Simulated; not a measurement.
### Convergence of a linear-scaling basis for 1/2<111> screw dislocation dipole in Li (150 atoms)

The cell holds 150 atoms: 150 Li. Its edges and angles: a = 42.989 Å, b = 24.866 Å, c = 3.040 Å, α = 93.5°, β = 90.0°, γ = 90.0°. It derives from Li (bcc). bcc Li (a = 3.51 A), x, y, z along [11-2], [-110], [111], 5 x 5 x 1 periods; two opposite 1/2<111> screw dislocations along z, half a cell apart on one glide plane, laid by the isotropic elastic field summed over images, cell tilted by half the Burgers vector; not relaxed, displaced by a Gaussian of 0.02 A.

| Quantity | Value |
| --- | --- |
| method | Kohn-Sham DFT, PBE, PAW (set soft_2), plane waves (and 3 further levels or steps) |
| program | unnamed code |
| settings of one run | cutoff 420 eV, 1×1×7 k-mesh, cold occupations, smearing width 0.15 eV, threads 4, repeats 1×1×1 |
| cost | 11 runs, 34 min in all on 4 threads of Arm Neoverse V1, shared host (the runs of this entry) |
| notes | The program’s warnings: gemm arenas ram narrowed and slots ram shed. 40 levels are partly filled, by over 2 % (on the run’s k-points), as in a metal. The host structure and its lattice constant were typed by rule, without a check against the phase diagram. |
| free energy per atom | -204.6833 eV/atom |
| density | 0.533 g/cm³ |
| pressure | -0.8183 GPa |
| r.m.s. force component | 0.02613 eV/Å |
| wall time of the 10 DFT runs | 34 min |

Among numerical settings the force difference runs from 0.05 meV/Å (support functions medium, spacing 0.206 Å (grid laid 0.199 Å)) to 3.2 meV/Å (support functions medium, spacing 0.334 Å (grid laid 0.299 Å)). Differences between support functions and plane waves include what basis error the plane-wave run still has.

[Hosts, paths, dates, database ids (printed as entryN), source tags and the programs' standing remarks are cut or masked in the printed files.]
